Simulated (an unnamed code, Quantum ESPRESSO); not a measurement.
# black arsenene, 1 layer: the energy at a withheld member of a series

Method. Quantum ESPRESSO 7.5, PBE, GBRV ultrasoft. Cell and atoms are first relaxed; each strained cell is then held, the other axis too, and the atoms relax in it. A periodic run with 15 Å of vacuum in the starting cell gives the vacuum levels, and bands follow along a path. The series steps strain along the first axis. Energies count from the lowest.

```
strain along the first axis  energy (eV)
                       -4 %       0.0173
                       -3 %       0.0096
                       -2 %       0.0043
                       -1 %       0.0011
                        0 %       0.0000
                        1 %       0.0007
                        3 %       0.0072
                        4 %       0.0127
```

One more run was made and is withheld. What is the energy at 2 %?

**Worked estimate.** The rows at 1 % and 3 % give a slope of (0.0072 − (0.0007))/(3 − (1)) = 0.00325, so a straight line gives 0.0039 eV. A parabola through these and the row at 0 % gives 0.0031 eV.

What the calculation gave: 0.0032 eV. The line misses by +0.0007 and the parabola by −0.0001 eV. The parabola does better.

**Limits.** Semilocal gaps are too small; the 1×1 cell can't ripple over many cells under compression as a free sheet would. No spin-orbit coupling.

Measured cost of this study's runs, whether or not they are used above (PBE, As, 4 atoms), all on 4 MPI ranks of Arm Neoverse N1, shared host:

| program | run | k-mesh | cutoff | runs | wall time |
| --- | --- | --- | --- | --- | --- |
| Quantum ESPRESSO's pw.x | relaxation of atoms | 8×8×1 | 50 Ry | 9 | 56 s to 4.6 min each |
| Quantum ESPRESSO's pw.x | SCF | 8×8×1 | 40 Ry | 9 | 39 to 43 s each |
| Quantum ESPRESSO's pp.x | post-processing | – | – | 9 | 1.1 s each |
| Quantum ESPRESSO's pw.x | bands at fixed density | – | 40 Ry | 9 | 56 to 63 s each |

Each time is that of one step. Some steps read the files of earlier runs, which need not all be listed here.

[Logs are printed without paths, hosts, clocks, repeated set-up lines and the standing remarks that a program may print on its own settings, such as how far it seeks lower states.]
